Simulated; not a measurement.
## honeycomb SiC 5 layers, AA': dipole of the cell against applied field, fitted and tested on a withheld row

System: honeycomb SiC 5 layers, AA', 5 C and 5 Si in the cell. Cell as run: a = 3.142, b = 3.142, c = 27.789 Å, angles 90.0, 90.0, 120.0°, 10 atoms. From the study “5-layer honeycomb SiC (AA') in a perpendicular field”.

Method: plane-wave DFT, PBE-D3(BJ), built-in PAW; response to a field along the normal, atoms held. The program's warnings: xc potential rough in thin density. Semilocal functionals give gaps that are too small, and excitons are not included.

Results; the value marked ? is withheld:

```
applied field (V/Å)  dipole of the cell (e·Å)
               -0.1                   -0.0548
                  0                    0.0000
                0.1                         ?
                0.2                    0.1097
                0.3                    0.1646
```

**Question.** Fit the rows given and predict the dipole of the cell at applied field = 0.1 V/Å.

**Law.** In a weak field the induced dipole is proportional to the field, so the points should lie on a straight line whose intercept is the permanent dipole. In symbols, p = c0 + c1 F, with dipole of the cell in e·Å.

**Fit.** Least squares on 4 rows: the means are 0.1 for F and 0.054875 for the value; the sums about the means are Sxx = 0.1 and Sxy = 0.05485. So c1 = Sxy/Sxx = 0.5485 and c0 = 0.054875 − c1 × 0.1 = 2.5000e-5.

```
applied field (V/Å)  computed       fit  computed − fit
               -0.1   -0.0548  -0.05483         0.00003
                  0    0.0000   0.00003        -0.00003
                0.2    0.1097   0.10973        -0.00002
                0.3    0.1646   0.16457         0.00002
```

The slope, 0.548 e Å²/V, is the response of the cell; times 14.40 eV Å it is a polarisability volume α of 7.9 Å³. Over the cell's area of 8.548 Å², 4πα/A = 11.6 Å, which in a slab model is d (1 − 1/ε).

**Prediction.** At applied field = 0.1 V/Å the law predicts 0.05488 e·Å. The computed value is 0.0548 e·Å, within one unit of its last digit of the prediction. The row lies between fitted rows, so this is an interpolation. The miss is of the size of the rounding of the printed values.

Measured cost of this study's runs, whether or not they are used above (PBE-D3(BJ), SiC, 10 atoms, k-mesh 18×18×1, cutoff 420 eV), all on 2 threads of Arm Neoverse V2, shared host:

| run | runs | wall time |
| --- | --- | --- |
| SCF, bands and DOS | 1 | 25 s |
| SCF and bands | 4 | 28 to 30 s each |

[Logs are printed without paths, hosts, clocks, repeated set-up lines and the standing remarks that a program may print on its own settings, such as how far it seeks lower states.]

[Hosts, paths, dates, database ids (printed as entryN), source tags and the programs' standing remarks are cut or masked in the printed files.]

[Maps of the electrostatic potential energy from the program leave out the sawtooth potential of an applied field or a dipole correction, so their vacuum need not be flat; planar profiles and work functions include it.]
